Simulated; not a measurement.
System: MoS2 (2H monolayer).

The cell holds 3 atoms: 1 Mo and 2 S. Its edges and angles: a = 3.185 Å, b = 3.185 Å, c = 29.500 Å, α = 90.0°, β = 90.0°, γ = 120.0°. Vacuum lies along c.

```xyz
3
Lattice="3.1847 0.0000 0.0000 -1.5924 2.7581 0.0000 0.0000 0.0000 29.5000" Properties=species:S:1:pos:R:3
Mo    0.0000    1.8387   14.7500
S     1.5924    0.9194   16.3127
S     1.5924    0.9194   13.1873
```

The structure was relaxed with PBE. The runs that relaxed it are not among those shown. PAW set soft_1, made with PBE.

Gaps computed with an electronic-structure code without a self-energy: PBE 1.66 eV, HSE06 2.13 eV and PBE0 2.78 eV.

**Question.** Estimate the G0W0@PBE gap with 9×9×1 mesh, 678 empty bands, screening to 110 eV, default PAW files.

About 2.42 eV: on its mesh the run moves the gap from 1.66 eV by +0.76 eV. A band edge moves to another state on the way. Among the scalar-relativistic levels given, HSE06 is nearest (−0.29 eV). Bands and cutoff are finite, so the gap is not at the basis limit. The miss can reach some tenths of an eV and take either sign; the mesh is an error of its own. The mesh in the plane is coarse for a sheet; gap and any exciton binding can still move on denser ones. The many-body steps are scalar-relativistic: spin-orbit coupling is not in them.

Measured cost of this study's runs, whether or not they are used above (MoS2, 3 atoms, k-mesh 9×9×1, cutoff 420 eV), all on 1 × NVIDIA H100 80GB HBM3 (shared by up to 6 runs) with 3 threads of AMD EPYC 7R13 (Zen 3), shared host:

| run | level | empty bands | screening cutoff | frequencies | wall time |
| --- | --- | --- | --- | --- | --- |
| SCF and bands | PBE | – | – | – | 17 s |
| G0W0 | PBE | 678 | 110 eV | contour deformation | 87 s |
| SCF and bands | HSE06 | – | – | – | 42 s |
| SCF and bands | PBE0 | – | – | – | 22 s |

[Paths, hosts, dates, memory and timing lines, banners, echoed tables and standing remarks are left out of the program output.]

[Logs are printed without paths, hosts, clocks, repeated set-up lines and the standing remarks that a program may print on its own settings, such as how far it seeks lower states.]

[Runs of the session that timed out or met a known fault of the program may be left out.]

[Cells called generated may have been cut or substituted from an entry of the Crystallography Open Database or the Materials Project.]

[Hosts, paths, dates, database ids (printed as entryN), source tags and the programs' standing remarks are cut or masked in the printed files.]
